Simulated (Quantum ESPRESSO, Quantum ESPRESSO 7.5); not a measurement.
**Cl-SiSi-Cl chair, 1 layer: a series in biaxial strain**

Aim: how the results for Cl-SiSi-Cl chair, 1 layer change with biaxial strain.

Main program and level: Quantum ESPRESSO 7.5; plane-wave DFT, PBE, GBRV ultrasoft pseudopotentials.

**1. The structure**

The cell holds 4 atoms: 2 Cl and 2 Si. Cell: a = 3.663 Å, b = 3.663 Å, c = 20.000 Å, α = 90.0°, β = 90.0°, γ = 120.0°. Vacuum lies along c.

Set-up: Cell and atoms are first relaxed; each strained cell is then held and the atoms relax in it. A periodic run with 15 Å of vacuum in the starting cell gives the vacuum levels, and bands follow along a path.

Members -2, -1, 0, 1 and 2 took the same steps and show in the table alone.

This sheet is a model structure: its symmetry is held, and its stability is not tested here.

**2. Relaxing cell and ions of the reference**

What the set-up leaves free in this member is relaxed.

Contents of ref.relax.in:

```
&control
  prefix = 'ref.relax'
  outdir = './out'
  pseudo_dir = './pseudo'
  nstep = 80
  forc_conv_thr = 0.0004
  calculation = 'vc-relax'
  etot_conv_thr = 1e-06
/
&system
  ibrav = 0
  nat = 4
  ntyp = 2
  ecutwfc = 50
  ecutrho = 250
  occupations = 'smearing'
  smearing = 'fd'
  degauss = 0.004
/
&electrons
  conv_thr = 1e-09
  mixing_beta = 0.4
  electron_maxstep = 120
  mixing_mode = 'plain'
/
&ions
/
&cell
  cell_dofree = '2Dxy'
  press_conv_thr = 0.3
/
ATOMIC_SPECIES
  Cl  35.4500  cl_pbe_v1.4.uspp.F.UPF
  Si  28.0850  si_pbe_v1.uspp.F.UPF
CELL_PARAMETERS angstrom
  3.66300000000000 0.00000000000000 0.00000000000000
  -1.83150000000000 3.17225105406240 0.00000000000000
  0.00000000000000 0.00000000000000 20.00000000000000
ATOMIC_POSITIONS crystal
  Cl  0.666666666700 0.333333333300 0.375000000000
  Si  0.666666666700 0.333333333300 0.481500000000
  Si  0.333333333300 0.666666666700 0.518500000000
  Cl  0.333333333300 0.666666666700 0.625000000000
K_POINTS automatic
  12 12 1 0 0 0
```

Started as:

```console
$ OMP_NUM_THREADS=1 mpirun -n 4 pw.x -nk 4 -in ref.relax.in > ref.relax.out
```

Log:

```text
Program PWSCF v.7.5 starts
[citation notice left out]

     Parallel version (MPI & OpenMP), running on       4 processor cores
     Number of MPI processes:                 4
     Threads/MPI process:                     1

     MPI processes distributed on     1 nodes
[...]
Current dimensions of program PWSCF are:
     Max number of different atomic species (ntypx) = 10
     Max number of k-points (npk) =  40000
     Max angular momentum in pseudopotentials (lmaxx) =  4
     Message from routine setup:
     using ibrav=0 with symmetry is DISCOURAGED, use correct ibrav instead

     K-points division:     npool     =       4
     Subspace diagonalization in iterative solution of the eigenvalue problem:
     a serial algorithm will be used

     G-vector sticks info
     --------------------
     sticks:   dense  smooth     PW     G-vecs:    dense   smooth      PW
     Sum         823     661    199               104777    74955   12087

     Using Slab Decomposition

     bravais-lattice index     =            0
     lattice parameter (alat)  =       6.9221  a.u.
     unit-cell volume          =    1568.3069 (a.u.)^3
     number of atoms/cell      =            4
     number of atomic types    =            2
     number of electrons       =        22.00
     number of Kohn-Sham states=           15
     kinetic-energy cutoff     =      50.0000  Ry
     charge density cutoff     =     250.0000  Ry
     scf convergence threshold =      1.0E-09
     mixing beta               =       0.4000
     number of iterations used =            8  plain     mixing
     energy convergence thresh.=      1.0E-06
     force convergence thresh. =      4.0E-04
     press convergence thresh. =      3.0E-01
     Exchange-correlation= SLA  PW   PBE  PBE
                           (   1   4   3   4   0   0   0)
     nstep                     =           80

     celldm(1)=   6.922067  celldm(2)=   0.000000  celldm(3)=   0.000000
     celldm(4)=   0.000000  celldm(5)=   0.000000  celldm(6)=   0.000000

     crystal axes: (cart. coord. in units of alat)
               a(1) = (   1.000000   0.000000   0.000000 )
               a(2) = (  -0.500000   0.866025   0.000000 )
               a(3) = (   0.000000   0.000000   5.460005 )

     reciprocal axes: (cart. coord. in units 2 pi/alat)
               b(1) = (  1.000000  0.577350 -0.000000 )
               b(2) = (  0.000000  1.154701  0.000000 )
               b(3) = (  0.000000 -0.000000  0.183150 )

     PseudoPot. # 1 for Cl read from file:
     ./pseudo/cl_pbe_v1.4.uspp.F.UPF
     Pseudo is Ultrasoft + core correction, Zval =  7.0
     Generated by new atomic code, or converted to UPF format
     Using radial grid of  909 points,  6 beta functions with:
                l(1) =   0
                l(2) =   0
                l(3) =   1
                l(4) =   1
                l(5) =   2
                l(6) =   2
     Q(r) pseudized with  8 coefficients,  rinner =    1.300   1.300   1.300
                                                       1.300   1.300

     PseudoPot. # 2 for Si read from file:
     ./pseudo/si_pbe_v1.uspp.F.UPF
     Pseudo is Ultrasoft + core correction, Zval =  4.0
     Generated by new atomic code, or converted to UPF format
     Using radial grid of  899 points,  6 beta functions with:
                l(1) =   0
                l(2) =   0
                l(3) =   1
                l(4) =   1
                l(5) =   2
                l(6) =   2
     Q(r) pseudized with  8 coefficients,  rinner =    0.900   0.900   0.900
                                                       0.900   0.900

     atomic species   valence    mass     pseudopotential
     Cl                7.00    35.45000     Cl( 1.00)
     Si                4.00    28.08500     Si( 1.00)

     12 Sym. Ops., with inversion, found

   Cartesian axes

     site n.     atom                  positions (alat units)
         1        Cl     tau(   1) = (   0.5000000   0.2886751   2.0475020  )
         2        Si     tau(   2) = (   0.5000000   0.2886751   2.6289926  )
         3        Si     tau(   3) = (  -0.0000000   0.5773503   2.8310128  )
         4        Cl     tau(   4) = (  -0.0000000   0.5773503   3.4125034  )

     number of k points=    19  Fermi-Dirac smearing, width (Ry)=  0.0040
                       cart. coord. in units 2pi/alat
        k(    1) = (   0.0000000   0.0000000   0.0000000), wk =   0.0138889
        k(    2) = (   0.0000000   0.0962250   0.0000000), wk =   0.0833333
        k(    3) = (   0.0000000   0.1924501   0.0000000), wk =   0.0833333
        k(    4) = (   0.0000000   0.2886751   0.0000000), wk =   0.0833333
        k(    5) = (   0.0000000   0.3849002   0.0000000), wk =   0.0833333
        k(    6) = (   0.0000000   0.4811252   0.0000000), wk =   0.0833333
        k(    7) = (   0.0000000  -0.5773503   0.0000000), wk =   0.0416667
        k(    8) = (   0.0833333   0.1443376   0.0000000), wk =   0.0833333
        k(    9) = (   0.0833333   0.2405626   0.0000000), wk =   0.1666667
        k(   10) = (   0.0833333   0.3367877   0.0000000), wk =   0.1666667
[...]
k(   19) = (   0.3333333   0.5773503   0.0000000), wk =   0.0277778

     Dense  grid:   104777 G-vectors     FFT dimensions: (  36,  36, 192)

     Smooth grid:    74955 G-vectors     FFT dimensions: (  32,  32, 180)

     Estimated max dynamical RAM per process >     172.78 MB

     Estimated total dynamical RAM >     614.39 MB

     Initial potential from superposition of free atoms

     starting charge      21.9986, renormalised to      22.0000

     negative rho (up, down):  2.929E-02 0.000E+00
     Starting wfcs are   16 randomized atomic wfcs

     total cpu time spent up to now is        3.3 secs

     per-process dynamical memory:    83.2 Mb

     Self-consistent Calculation

     iteration #  1     ecut=    50.00 Ry     beta= 0.40
     Davidson diagonalization with overlap
     ethr =  1.00E-02,  avg # of iterations =  3.6

     Threshold (ethr) on eigenvalues was too large:
     Diagonalizing with lowered threshold

     Davidson diagonalization with overlap
     ethr =  4.37E-04,  avg # of iterations =  2.5

     negative rho (up, down):  2.933E-02 0.000E+00

     total cpu time spent up to now is        6.1 secs

     total energy              =     -85.94177956 Ry
     estimated scf accuracy    <       0.10012938 Ry

     iteration #  2     ecut=    50.00 Ry     beta= 0.40
[...]
negative rho (up, down):  2.909E-02 0.000E+00

[...]
total energy              =     -85.93890743 Ry
[...]
negative rho (up, down):  2.863E-02 0.000E+00

     total cpu time spent up to now is       55.5 secs

     per-process dynamical memory:    89.7 Mb

     Self-consistent Calculation

     iteration #  1     ecut=    50.00 Ry     beta= 0.40
     Davidson diagonalization with overlap
     ethr =  1.00E-06,  avg # of iterations =  7.4

     negative rho (up, down):  2.866E-02 0.000E+00

     total cpu time spent up to now is       59.1 secs

     total energy              =     -85.95884019 Ry
     estimated scf accuracy    <       0.00047945 Ry

[...]
iteration #  8     ecut=    50.00 Ry     beta= 0.40
[...]
negative rho (up, down):  2.874E-02 0.000E+00

[...]
End of self-consistent calculation

[...]
the Fermi energy is    -1.0332 ev

!    total energy              =     -85.95895728 Ry
     estimated scf accuracy    <          3.0E-10 Ry
     smearing contrib. (-TS)   =      -0.00000033 Ry
     internal energy E=F+TS    =     -85.95895696 Ry

     The total energy is F=E-TS. E is the sum of the following terms:
     one-electron contribution =    -378.11848449 Ry
     hartree contribution      =     193.63181112 Ry
     xc contribution           =     -27.56928481 Ry
     ewald contribution        =     126.09700121 Ry

     convergence has been achieved in   8 iterations

     negative rho (up, down):  2.874E-02 0.000E+00

     Forces acting on atoms (cartesian axes, Ry/au):

     atom    1 type  1   force =     0.00000000    0.00000000   -0.01190640
     atom    2 type  2   force =     0.00000000    0.00000000    0.02377571
     atom    3 type  2   force =     0.00000000    0.00000000   -0.02377571
     atom    4 type  1   force =     0.00000000   -0.00000000    0.01190640

     Total force =     0.037604     Total SCF correction =     0.000062

     Computing stress (Cartesian axis) and pressure

     negative rho (up, down):  2.874E-02 0.000E+00
          total   stress  (Ry/bohr**3)                   (kbar)     P=       17.00
   0.00015101  -0.00000000   0.00000000           22.21       -0.00        0.00
   0.00000000   0.00015101   0.00000000            0.00       22.21        0.00
   0.00000000   0.00000000   0.00004473            0.00        0.00        6.58

     Energy error            =      5.7E-03 Ry
     Gradient error          =      2.4E-02 Ry/Bohr
     Cell gradient error     =      2.2E+01 kbar

     number of scf cycles    =   3
     number of bfgs steps    =   2

     enthalpy           old  =     -85.9532262627 Ry
     enthalpy           new  =     -85.9589572840 Ry

     CASE: enthalpy          _new < enthalpy          _old

     new trust radius        =       0.1098890944 bohr
     new conv_thr            =       0.0000000006 Ry

     new unit-cell volume =   1669.14153 a.u.^3 (   247.34126 Ang^3 )
     density =      0.85309 g/cm^3

CELL_PARAMETERS (angstrom)
   3.778922341  -0.000000000   0.000000000
  -1.889461171   3.272642747   0.000000000
   0.000000000   0.000000000  20.000000000

ATOMIC_POSITIONS (crystal)
Cl               0.6666666667        0.3333333333        0.3764385113
Si               0.6666666667        0.3333333333        0.4787605177
Si               0.3333333333        0.6666666667        0.5212394823
Cl               0.3333333333        0.6666666667        0.6235614887

[...]
NEW-OLD atomic charge density approx. for the potential
     New effective cutoffs (rho, wfc):  249.43   49.92

     negative rho (up, down):  2.867E-02 0.000E+00

     total cpu time spent up to now is       75.4 secs

     per-process dynamical memory:    89.7 Mb

[...]
!    total energy              =     -85.96425672 Ry
[...]
Total force =     0.053353     Total SCF correction =     0.000005
[...]
number of bfgs steps    =   3
[...]
new trust radius        =       0.1208780039 bohr
[...]
!    total energy              =     -85.96923325 Ry
[...]
Total force =     0.044849     Total SCF correction =     0.000030
[...]
number of bfgs steps    =   4
[...]
new trust radius        =       0.1813170058 bohr
[...]
!    total energy              =     -85.97334141 Ry
[...]
Total force =     0.020962     Total SCF correction =     0.000016
[...]
number of bfgs steps    =   5
[...]
new trust radius        =       0.0472281243 bohr
[...]
!    total energy              =     -85.97385571 Ry
[...]
Total force =     0.014271     Total SCF correction =     0.000035
[...]
number of bfgs steps    =   6
[...]
new trust radius        =       0.0202618358 bohr
[...]
!    total energy              =     -85.97417613 Ry
[...]
Total force =     0.010943     Total SCF correction =     0.000022
[...]
number of bfgs steps    =   7
[...]
new trust radius        =       0.0230374297 bohr
[...]
!    total energy              =     -85.97443100 Ry
[...]
Total force =     0.007757     Total SCF correction =     0.000023
[...]
number of bfgs steps    =   8
[...]
new trust radius        =       0.0128836841 bohr
[...]
!    total energy              =     -85.97450513 Ry
[...]
Total force =     0.003704     Total SCF correction =     0.000010
[...]
number of bfgs steps    =   9
[...]
new trust radius        =       0.0050006435 bohr
[...]
!    total energy              =     -85.97451506 Ry
[...]
Total force =     0.000974     Total SCF correction =     0.000015
[...]
number of bfgs steps    =  10
[...]
new trust radius        =       0.0010902627 bohr
[...]
Self-consistent Calculation

     iteration #  1     ecut=    50.00 Ry     beta= 0.40
     Davidson diagonalization with overlap
     ethr =  1.00E-06,  avg # of iterations =  2.0

     Threshold (ethr) on eigenvalues was too large:
     Diagonalizing with lowered threshold

     Davidson diagonalization with overlap
     ethr =  1.69E-09,  avg # of iterations =  2.2

     negative rho (up, down):  2.791E-02 0.000E+00

     total cpu time spent up to now is      200.2 secs

     total energy              =     -85.97451566 Ry
     estimated scf accuracy    <       0.00000034 Ry

[...]
iteration #  8     ecut=    50.00 Ry     beta= 0.40
[...]
negative rho (up, down):  2.791E-02 0.000E+00

[...]
End of self-consistent calculation

          k = 0.0000 0.0000 0.0000 (  9427 PWs)   bands (ev):

   -18.1455 -18.0019 -12.5431  -8.4330  -6.4853  -5.2125  -5.2125  -4.9089
    -4.9089  -2.5194  -2.5194  -1.2397   0.6533   0.9880   0.9880

          k = 0.0000 0.0894 0.0000 (  9381 PWs)   bands (ev):

   -18.1307 -17.9920 -12.4798  -8.4303  -6.4984  -5.4069  -5.2597  -4.9784
    -4.9236  -3.0010  -2.6209  -0.9179   0.7330   1.1346   1.2508

          k = 0.0000 0.1788 0.0000 (  9371 PWs)   bands (ev):

   -18.0897 -17.9649 -12.2915  -8.4400  -6.5469  -5.9038  -5.3827  -5.1558
    -4.9664  -3.7575  -2.8465  -0.5621   0.5029   1.9369   2.0271

          k = 0.0000 0.2681 0.0000 (  9345 PWs)   bands (ev):

   -18.0318 -17.9282 -11.9842  -8.5288  -6.6960  -6.4445  -5.5401  -5.3612
    -5.0280  -4.4019  -3.0808  -0.4947   0.4289   2.6364   2.8343

          k = 0.0000 0.3575 0.0000 (  9350 PWs)   bands (ev):

   -17.9709 -17.8929 -11.5742  -8.8168  -7.
[key lines of the parts left out:]
total energy              =     -85.97451577 Ry
the Fermi energy is    -1.8554 ev
```

It took 4.2 min on 4 MPI ranks of Intel Xeon Platinum 8488C (Sapphire Rapids), shared host; peak memory 0.83 GiB.

The steps of the relaxation:

| step | energy less that of the first step (eV) | largest force (eV/Å) | volume (Å³) |
| --- | --- | --- | --- |
| 1 | 0.0000 | 1.6335 | 232.40 |
| 2 | -0.1608 | 0.3494 | 235.68 |
| 3 | -0.2388 | 0.6113 | 240.73 |
| 4 | -0.3109 | 0.8968 | 247.34 |
| 5 | -0.3786 | 0.7878 | 254.71 |
| 6 | -0.4345 | 0.3634 | 265.97 |
| 7 | -0.4415 | 0.1947 | 268.95 |
| 8 | -0.4458 | 0.1968 | 270.23 |
| 9 | -0.4493 | 0.1242 | 270.35 |
| 10 | -0.4503 | 0.0526 | 269.70 |
| 11 | -0.4504 | 0.0162 | 269.39 |
| 12 | -0.4504 | 0.0024 | 269.37 |
| 13 | -0.4515 | 0.0024 | 269.37 |

```
cell as run  before  after  change
      a (Å)   3.663  3.944  +7.7 %
      b (Å)   3.663  3.944  +7.7 %
```

The atoms that moved most (Å, along periodic axes as changes of fractional coordinates times the final cell, across vacuum about the mean position):

```csv
atom,dx,dy,dz,length
Cl1,0.000,0.000,0.059,0.059
Cl4,0.000,0.000,-0.059,0.059
Si3,0.000,0.000,-0.009,0.009
Si2,0.000,0.000,0.009,0.009
```

Final coordinates:

```xyz
4
Lattice="3.9436 0.0000 0.0000 -1.9718 3.4153 0.0000 0.0000 0.0000 20.0000" Properties=species:S:1:pos:R:3
Cl    1.9718    1.1384    7.5589
Si    1.9718    1.1384    9.6391
Si    0.0000    2.2769   10.3609
Cl    0.0000    2.2769   12.4411
```

 The last row is no step: it is a fresh SCF in the final cell with a new plane-wave basis, -1 meV from the row before.

Numbers from this step:

* free energy: -1169.7440 eV
* Fermi energy: -1.851 eV

(Continued in part 2 of 7.)

[Logs are printed without paths, hosts, clocks, repeated set-up lines and the standing remarks that a program may print on its own settings, such as how far it seeks lower states.]

[Hosts, paths, dates, database ids (printed as entryN), source tags and the programs' standing remarks are cut or masked in the printed files.]

[Maps of the electrostatic potential energy from the unnamed code leave out the sawtooth potential of an applied field or a dipole correction, so their vacuum need not be flat; planar profiles and work functions include it.]
